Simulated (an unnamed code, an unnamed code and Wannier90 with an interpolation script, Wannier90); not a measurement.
# PbS (Galena): quasiparticle bands by Wannier interpolation, part 2 of 3

Wanted: quasiparticle gap and band widths of PbS (Galena) over the whole zone.

unnamed code; r2SCAN, Wannier functions and G0W0, plane waves, PAW. Known limits of the many-body steps: not at the basis limit; model gap, bands may invert with spin-orbit coupling; no spin-orbit coupling.

So far. Step 2 (r2SCAN bands): The gap is direct, at (0.500, 0.500, 0.500).

The database entry behind the starting cell differs from later determinations by our own check (about 0.1 % short), so it need not match the best structure at ambient conditions.

### 4. Wannier functions by Wannier90 (Pb:6p S:3p) on 12×12×12

Localised functions give a small Hamiltonian that interpolates between mesh points at no cost.

This step: maximally localised Wannier functions from the overlaps of r2SCAN states (plane waves, PAW).

w.win

```
num_iter = 1200
conv_tol = 1.0e-8
conv_window = 5
dis_num_iter = 4000
dis_conv_tol = 1.0e-8
dis_mix_ratio = 0.7
write_hr = true
use_ws_distance = false
num_print_cycles = 50
! dft wannier90 interface
! projections by site (counted from 0) and shell: 0 6P, 1 3P
! states of the run's bands (counted from 1): 1-14
num_bands = 14
num_wann  = 6
dis_win_min = 2.79
dis_win_max = 15.42
dis_froz_min = 2.79
dis_froz_max = 10.46
guiding_centres = true

begin unit_cell_cart
Ang
                      0.0                  2.96575                  2.96575
                  2.96575                      0.0                  2.96575
                  2.96575                  2.96575                      0.0
end unit_cell_cart

begin atoms_frac
Pb                       0.0                      0.0                      0.0
S                        0.5                      0.5                      0.5
end atoms_frac

mp_grid = 12 12 12

[... the mesh's points ...]
```

Run with:

```
$ OMP_NUM_THREADS=1 mpirun -n 8 wannier90.x w > wannier90.x.log
```

What it wrote:

```text
TEM
                                    ------

                              Lattice Vectors (Ang)
                    a_1     0.000000   2.965750   2.965750
                    a_2     2.965750   0.000000   2.965750
                    a_3     2.965750   2.965750   0.000000

                   Unit Cell Volume:      52.17153  (Ang^3)

                        Reciprocal-Space Vectors (Ang^-1)
                    b_1    -1.059291   1.059291   1.059291
                    b_2     1.059291  -1.059291   1.059291
                    b_3     1.059291   1.059291  -1.059291

 *----------------------------------------------------------------------------*
 |   Site       Fractional Coordinate          Cartesian Coordinate (Ang)     |
 +----------------------------------------------------------------------------+
 | pb   1   0.00000   0.00000   0.00000   |    0.00000   0.00000   0.00000    |
 | s    1   0.50000   0.50000   0.50000   |    2.96575   2.96575   2.96575    |
 *----------------------------------------------------------------------------*
                                ------------
                                K-POINT GRID
                                ------------

             Grid size = 12 x 12 x 12      Total points = 1728

 *---------------------------------- MAIN ------------------------------------*
 |  Number of Wannier Functions               :                 6             |
 |  Number of Objective Wannier Functions     :                 6             |
 |  Number of input Bloch states              :                14             |
 |  Output verbosity (1=low, 5=high)          :                 1             |
 |  Timing Level (1=low, 5=high)              :                 1             |
 |  Optimisation (0=memory, 3=speed)          :                 3             |
 |  Length Unit                               :               Ang             |
 |  Post-processing setup (write *.nnkp)      :                 F             |
 |  Using Gamma-only branch of algorithms     :                 F             |
 *----------------------------------------------------------------------------*
 *------------------------------- WANNIERISE ---------------------------------*
 |  Total number of iterations                :              1200             |
 |  Number of CG steps before reset           :                 5             |
 |  Trial step length for line search         :             2.000             |
 |  Convergence tolerence                     :         0.100E-07             |
 |  Convergence window                        :                 5             |
 |  Iterations between writing output         :                50             |
 |  Iterations between backing up to disk     :               100             |
 |  Write r^2_nm to file                      :                 F             |
 |  Write xyz WF centres to file              :                 F             |
 |  Write on-site energies <0n|H|0n> to file  :                 F             |
 |  Use guiding centre to control phases      :                 T             |
 |  Use phases for initial projections        :                 F             |
 |  Iterations before starting guiding centres:                 0             |
 |  Iterations between using guiding centres  :                 1             |
 *----------------------------------------------------------------------------*
 *------------------------------- DISENTANGLE --------------------------------*
 |  Using band disentanglement                :                 T             |
 |  Total number of iterations                :              4000             |
 |  Mixing ratio                              :             0.700             |
 |  Convergence tolerence                     :         1.000E-08             |
 |  Convergence window                        :                 3             |
 *----------------------------------------------------------------------------*
 *-------------------------------- PLOTTING ----------------------------------*
 |  Plotting Hamiltonian in WF basis          :                 T             |
 *----------------------------------------------------------------------------*

 *---------------------------------- K-MESH ----------------------------------*
 +----------------------------------------------------------------------------+
 |                    Distance to Nearest-Neighbour Shells                    |
 |                    ------------------------------------                    |
 |          Shell             Distance (Ang^-1)          Multiplicity         |
 |          -----             -----------------          ------------         |
 |             1                   0.152896                      8            |
 |             2                   0.176549                      6            |
 |             3                   0.249677                     12            |
 |             4                   0.292773                     24            |
 |             5                   0.305791                      8            |
 |             6                   0.353097                      6            |
 |             7                   0.384779                     24            |
 |             8                   0.394774                     24            |
[...]
Reading overlaps from w.mmn    : dft wannier90 interface

 Reading projections from w.amn : dft wannier90 interface

 *------------------------------- DISENTANGLE --------------------------------*
 +----------------------------------------------------------------------------+
 |                              Energy  Windows                               |
 |                              ---------------                               |
 |                   Outer:    2.79000  to   15.42000  (eV)                   |
 |                   Inner:    2.79000  to   10.46000  (eV)                   |
 +----------------------------------------------------------------------------+
   Number of target bands to extract:    6

                   Unitarised projection of Wannier functions
                   ------------------------------------------
   A_mn = <psi_m|g_n> --> S = A.A^+ --> U = S^-1/2.A
   In dis_project... done
   Using an inner window (linner = T)
   In dis_proj_froz... done

                   Extraction of optimally-connected subspace
                   ------------------------------------------
 +---------------------------------------------------------------------+<-- DIS
 |  Iter     Omega_I(i-1)      Omega_I(i)      Delta (frac.)           |<-- DIS
 +---------------------------------------------------------------------+<-- DIS
       1      20.58377673      19.82249664       3.840E-02              <-- DIS
       2      19.97839197      19.56660945       2.105E-02              <-- DIS
       3      19.65669551      19.42107100       1.213E-02              <-- DIS
      50      19.14583663      19.14583711      -2.528E-08              <-- DIS

             <<<      Delta < 1.000E-08  over  3 iterations     >>>
             <<< Disentanglement convergence criteria satisfied >>>

        Final Omega_I    19.14583711 (Ang^2)

 +----------------------------------------------------------------------------+

 Writing checkpoint file w.chk... done

 *------------------------------- WANNIERISE ---------------------------------*
 +--------------------------------------------------------------------+<-- CONV
 | Iter  Delta Spread     RMS Gradient      Spread (Ang^2)            |<-- CONV
 +--------------------------------------------------------------------+<-- CONV

 ------------------------------------------------------------------------------
 Initial State
  WF centre and spread    1  (  0.000000, -0.000000, -0.000000 )     4.30016688
  WF centre and spread    2  (  0.000000, -0.000000, -0.000000 )     4.30016688
  WF centre and spread    3  ( -0.000000, -0.000000, -0.000000 )     4.30016688
  WF centre and spread    4  (  2.965750,  2.965750,  2.965750 )     2.35104732
  WF centre and spread    5  (  2.965750,  2.965750,  2.965750 )     2.35104732
  WF centre and spread    6  (  2.965750,  2.965750,  2.965750 )     2.35104732
  Sum of centres and spreads (  8.897250,  8.897250,  8.897250 )    19.95364259

      0     0.200E+02     0.0000000000       19.9536425943       0.26  <-- CONV
        O_D=      0.0000000 O_OD=      0.8078055 O_TOT=     19.9536426 <-- SPRD
 ------------------------------------------------------------------------------
 Cycle:      1
  WF centre and spread    1  (  0.000000, -0.000000, -0.000000 )     4.29375725
  WF centre and spread    2  (  0.000000, -0.000000, -0.000000 )     4.29375725
  WF centre and spread    3  ( -0.000000, -0.000000, -0.000000 )     4.29375725
  WF centre and spread    4  (  2.965750,  2.965750,  2.965750 )     2.34766877
[...]
Sum of centres and spreads (  8.897250,  8.897250,  8.897250 )    19.92427808

      1    -0.294E-01     0.0828968352       19.9242780766       0.27  <-- CONV
        O_D=      0.0000000 O_OD=      0.7784410 O_TOT=     19.9242781 <-- SPRD
 Delta: O_D=  0.5781512E-21 O_OD= -0.2936452E-01 O_TOT= -0.2936452E-01 <-- DLTA
 ------------------------------------------------------------------------------
 Cycle:     50
[...]
Sum of centres and spreads (  8.897250,  8.897250,  8.897250 )    19.86717056

     50    -0.159E-08     0.0000293963       19.8671705588       0.86  <-- CONV
        O_D=      0.0000000 O_OD=      0.7213334 O_TOT=     19.8671706 <-- SPRD
 Delta: O_D= -0.4892608E-20 O_OD= -0.1590102E-08 O_TOT= -0.1590102E-08 <-- DLTA
 ------------------------------------------------------------------------------

             <<<     Delta < 1.000E-08  over  5 iterations     >>>
             <<< Wannierisation convergence criteria satisfied >>>

 Final State
[...]
WF centre and spread    2  (  0.000000, -0.000000, -0.000000 )     4.24008030
  WF centre and spread    3  ( -0.000000, -0.000000, -0.000000 )     4.24008030
  WF centre and spread    4  (  2.965750,  2.965750,  2.965750 )     2.38230989
  WF centre and spread    5  (  2.965750,  2.965750,  2.965750 )     2.38230989
  WF centre and spread    6  (  2.965750,  2.965750,  2.965750 )     2.38230989
  Sum of centres and spreads (  8.897250,  8.897250,  8.897250 )    19.86717056

         Spreads (Ang^2)       Omega I      =    19.145837111
        ================       Omega D      =     0.000000000
                               Omega OD     =     0.721333448
    Final Spread (Ang^2)       Omega Total  =    19.867170559
 ------------------------------------------------------------------------------

 Writing checkpoint file w.chk... done

 *---------------------------------------------------------------------------*
 |                               PLOTTING                                    |
 *---------------------------------------------------------------------------*

 All done: wannier90 exiting
```

This step gave:

```
gauge-invariant spread     : 19.15 Å²
diagonal spread            : 0 Å²
off-diagonal spread        : 0.7213 Å²
total spread               : 19.87 Å²
disentanglement steps      : 57
r.m.s. interpolation error : 8.01e-4 eV
r.m.s. error near the gap  : 0.001416 eV
```

Near the gap the model misses directly solved bands by 1.4 meV r.m.s. and by 6 meV at most in the window tested. This tests the starting bands, not the corrections carried with them.

Wannier functions, by row:

| function | x (Å) | y (Å) | z (Å) | spread (Å²) | nearest atom | distance (Å) |
| --- | --- | --- | --- | --- | --- | --- |
| 1 | 0 | 0 | 0 | 4.24 | Pb1 | 0 |
| 2 | 0 | 0 | 0 | 4.24 | Pb1 | 0 |
| 3 | 0 | 0 | 0 | 4.24 | Pb1 | 0 |
| 4 | 2.966 | 2.966 | 2.966 | 2.382 | S2 | 0 |
| 5 | 2.966 | 2.966 | 2.966 | 2.382 | S2 | 0 |
| 6 | 2.966 | 2.966 | 2.966 | 2.382 | S2 | 0 |

Frozen up to 2.11 eV; above it the model need not follow the bands. The electronic bands at the labelled points (eV, zero at the valence-band top):

| point | band 8 | band 9 | band 10 | band 11 | band 12 | band 13 |
| --- | --- | --- | --- | --- | --- | --- |
| Γ | -2.35 | -2.35 | -2.35 | 5.55 | 5.55 | 5.55 |
| halfway | -3.02 | -3.02 | -1.81 | 2.69 | 5.25 | 5.25 |
| X | -5.41 | -3.63 | -3.63 | 5.99 | 6.08 | 6.08 |
| halfway | -5.30 | -3.50 | -3.31 | 4.99 | 5.53 | 5.83 |
| U | -4.98 | -3.12 | -2.58 | 3.64 | 4.41 | 5.41 |
| jump to K | -4.98 | -3.12 | -2.58 | 3.64 | 4.41 | 5.41 |
| halfway | -3.29 | -1.88 | -0.64 | 1.73 | 2.73 | 4.42 |
| Γ | -2.35 | -2.35 | -2.35 | 5.55 | 5.55 | 5.55 |
| halfway | -2.19 | -2.19 | -1.21 | 2.61 | 3.46 | 3.46 |
| L | -1.95 | -1.95 | 0.00 | 0.61 | 2.16 | 2.16 |
| halfway | -3.61 | -3.17 | -1.07 | 1.79 | 3.65 | 4.30 |
| W | -4.62 | -4.62 | -1.13 | 2.45 | 4.99 | 4.99 |
| halfway | -5.19 | -3.96 | -2.54 | 4.32 | 4.88 | 5.68 |
| X | -5.41 | -3.63 | -3.63 | 5.99 | 6.08 | 6.08 |

The same for Kohn-Sham, solved directly:

| point | band 8 | band 9 | band 10 | band 11 | band 12 | band 13 |
| --- | --- | --- | --- | --- | --- | --- |
| Γ | -2.35 | -2.35 | -2.35 | 5.55 | 5.55 | 5.55 |
| X | -5.40 | -3.63 | -3.63 | 4.12 | 5.99 | 6.08 |
| U | -4.98 | -3.12 | -2.58 | 3.61 | 4.41 | 5.41 |
| K | -4.98 | -3.12 | -2.58 | 3.61 | 4.41 | 5.41 |
| Γ | -2.35 | -2.35 | -2.35 | 5.55 | 5.55 | 5.55 |
| L | -1.95 | -1.95 | 0.00 | 0.61 | 2.16 | 2.16 |
| W | -4.62 | -4.62 | -1.13 | 2.45 | 4.99 | 4.99 |
| X | -5.40 | -3.63 | -3.63 | 4.12 | 5.99 | 6.08 |

The first set of electronic bands as a text plot (rows in eV, shown from -5.4 to 2.2 only):

```
    2.0 |                                    +   +     +
    1.7 |                    ++ +             +      ++
    1.4 |                      +                    +
    1.1 |                                      +   +
    0.7 |                                       +++
    0.4 |
    0.1 |                                        *
   -0.2 |                                       * *
   -0.5 |                      **             **   *
   -0.8 |                    **  *           *      **
   -1.1 |   ***                             *         ******
   -1.5 |                   *     **       *
   -1.8 |  *   *                *   *     *                 *
   -2.1 | *                * *** *****   * *********         *
   -2.4 |***                *       *******        **
   -2.7 |   *** *        ***      **                **
   -3.0 |      *        * *      *                    *       *
   -3.4 |       **     ***      *                    *         *
   -3.7 |        ******        *                      **       **
   -4.0 |                    **                        **    **
   -4.3 |                   *                           *   *
   -4.6 |         **       *                             ***
   -4.9 |                **                                 *
   -5.2 |           *****                                    ****
         Γ           X  U|K            Γ         L        W     X
```

(Continued in part 3 of 3.)

[Paths, hosts, dates, memory and timing lines, banners, echoed tables and standing remarks are left out of the program output.]

[Logs are printed without paths, hosts, clocks, repeated set-up lines and the standing remarks that a program may print on its own settings, such as how far it seeks lower states.]

[Runs of the session that timed out or met a known fault of the program may be left out.]

[Hosts, paths, dates, database ids (printed as entryN), source tags and the programs' standing remarks are cut or masked in the printed files.]
